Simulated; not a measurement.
Entries from a set of simulations; values are calculated unless marked as measured.

```cif
data_al
_symmetry_space_group_name_H-M 'P 1'
_symmetry_Int_Tables_number 1
_cell_length_a 4.9602
_cell_length_b 4.9602
_cell_length_c 23.8457
_cell_angle_alpha 90.000
_cell_angle_beta 90.000
_cell_angle_gamma 99.594
_cell_volume 578.49
loop_
_atom_site_label
_atom_site_type_symbol
_atom_site_fract_x
_atom_site_fract_y
_atom_site_fract_z
_atom_site_occupancy
Al1 Al 0.77143 0.62857 0.35646 1
Al2 Al 0.02857 0.17143 0.38517 1
Al3 Al 0.28571 0.71429 0.41387 1
Al4 Al 0.54466 0.24673 0.44006 1
Al5 Al 0.80056 0.78164 0.47173 1
Al6 Al 0.06436 0.31490 0.49936 1
Al7 Al 0.31984 0.85239 0.52574 1
Al8 Al 0.59279 0.39098 0.55717 1
Al9 Al 0.82681 0.92106 0.58934 1
Al10 Al 0.11446 0.46365 0.61276 1
Al11 Al 0.34308 0.99779 0.63613 1
_calc_subject 'Simulated STM of Al(531)'
_calc_method 'plane-wave DFT, PBE, built-in PAW; Tersoff-Hamann images (and 1 further level or step)'
_calc_program 'unnamed code'
_calc_settings_of_one_run 'cutoff 420 eV, 12×12×1 k-mesh, Fermi-Dirac occupations, smearing width 0.05 eV, surface Al(531), biases (-0.05, -0.4, -1.2, 0.05, 0.4, 1.2) V, heights (3, 5) Å'
_calc_cost '4 runs, 4.2 min in all on 2 threads of Arm Neoverse V2, shared host (the runs of this entry)'
_calc_notes 'The program’s warnings: xc potential rough in thin density. Windows of 0.1 eV or less hold few states of the mesh, so their images are sensitive to sampling. The in-plane cell was held at the value typed in, not relaxed.'
_calc_work_function '4.06 eV'
_calc_filled_states_sample_bias_minus_0p05_v_setpoint_the_mean_density_at_3_a 'corrugation 0.57 Å, highest over Al'
_calc_filled_states_sample_bias_minus_0p05_v_setpoint_the_mean_density_at_5_a 'corrugation 0.24 Å, highest 1.2 Å off the nearest upper atom (Al)'
_calc_filled_states_sample_bias_minus_0p4_v_setpoint_the_mean_density_at_3_a 'corrugation 0.80 Å, highest over Al'
_calc_filled_states_sample_bias_minus_0p4_v_setpoint_the_mean_density_at_5_a 'corrugation 0.44 Å, highest over Al'
_calc_filled_states_sample_bias_minus_1p2_v_setpoint_the_mean_density_at_3_a 'corrugation 0.94 Å, highest over Al'
_calc_filled_states_sample_bias_minus_1p2_v_setpoint_the_mean_density_at_5_a 'corrugation 0.42 Å, highest over Al'
_calc_empty_states_sample_bias_plus_0p05_v_setpoint_the_mean_density_at_3_a 'corrugation 0.73 Å, highest over Al'
_calc_empty_states_sample_bias_plus_0p05_v_setpoint_the_mean_density_at_5_a 'corrugation 0.35 Å, highest over Al'
_calc_empty_states_sample_bias_plus_0p4_v_setpoint_the_mean_density_at_3_a 'corrugation 0.75 Å, highest over Al'
_calc_empty_states_sample_bias_plus_0p4_v_setpoint_the_mean_density_at_5_a 'corrugation 0.31 Å, highest over Al'
_calc_empty_states_sample_bias_plus_1p2_v_setpoint_the_mean_density_at_3_a 'corrugation 0.98 Å, highest over Al'
_calc_empty_states_sample_bias_plus_1p2_v_setpoint_the_mean_density_at_5_a 'corrugation 0.43 Å, highest over Al'
```

[Logs are printed without paths, hosts, clocks, repeated set-up lines and the standing remarks that a program may print on its own settings, such as how far it seeks lower states.]

[Hosts, paths, dates, database ids (printed as entryN), source tags and the programs' standing remarks are cut or masked in the printed files.]
